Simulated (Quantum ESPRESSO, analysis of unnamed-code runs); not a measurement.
Computed results, one entry a study.

### V_Si (Si site 2) in SiC (P6_3mc): configuration coordinates (0/−1) (Quantum ESPRESSO)

The cell holds 95 atoms: 47 Si and 48 C. Its edges and angles: a = 10.714 Å, b = 10.714 Å, c = 10.126 Å, α = 90.0°, β = 90.0°, γ = 120.0°. It derives from SiC. Nearest the centre at fractional (0.667, 0.500, 0.750): C65 at 2.05 Å, C89 at 2.05 Å, C94 at 2.06 Å, C87 at 2.06 Å, Si57 at 3.08 Å, Si59 at 3.08 Å, Si31 at 3.08 Å, Si83 at 3.08 Å. The cell carries charge −1.

| Property | Result |
| --- | --- |
| method | Quantum ESPRESSO plane-wave DFT, PBE, GBRV 1.5 PBE potentials; relaxation of all atoms of a defect supercell at fixed charge in a uniform background (and 2 further levels or steps) |
| program | Quantum ESPRESSO 7.5 and analysis of the unnamed code runs 0.2.0 |
| settings of one run | cutoff 612.256 eV, 200 bands, potential files C: c_pbe_v1.2.uspp.F.UPF, Si: si_pbe_v1.uspp.F.UPF, valence C: 4.0, Si: 4.0 e, potential kinds C: us, Si: us |
| cost | 12 runs, 75 min in all on 4 MPI ranks of Arm Neoverse V2, shared host (the runs of this entry) |
| notes | The cell carries charge −1 in a uniform background. These are differences at fixed charge from uncorrected cell energies; ions beyond the cell can’t answer, so in an ionic host they are too small. A state holds opposite spins on neighbouring atoms (absolute moment well over the net one), so it is no pure spin state, and other spins weren’t tried. No level is placed here, since that needs the host’s edges and a correction. Limits: one start from small random displacements, which can miss a deeper distorted minimum; one cell of 95 atoms at the zone centre, images 10.1 Å apart; that one point can miss the host’s band edges, so a level near an edge may be bound by the sampling alone; PBE makes the gap too small and tends to spread out bound carriers. |
| ΔQ | 0.49 amu½ Å |
| relaxation energy of charge 0 | 0.09 eV |
| relaxation energy of charge minus 1 | 0.09 eV |
| Huang–Rhys factor of charge minus 1 | 1.6 |

The change of charge moves the atoms by ΔQ = 0.49 amu½ Å, and the cell's lattice takes up 0.09 eV (charge 0) and 0.09 eV (charge −1). From the minimum of charge −1 to that of charge 0 the largest moves are 0.03 to 0.04 Å, by 3 C and 2 Si atoms, 2.1 to 3.1 Å from the defect's centre.

[Hosts, paths, dates, database ids (printed as entryN), source tags and the programs' standing remarks are cut or masked in the printed files.]
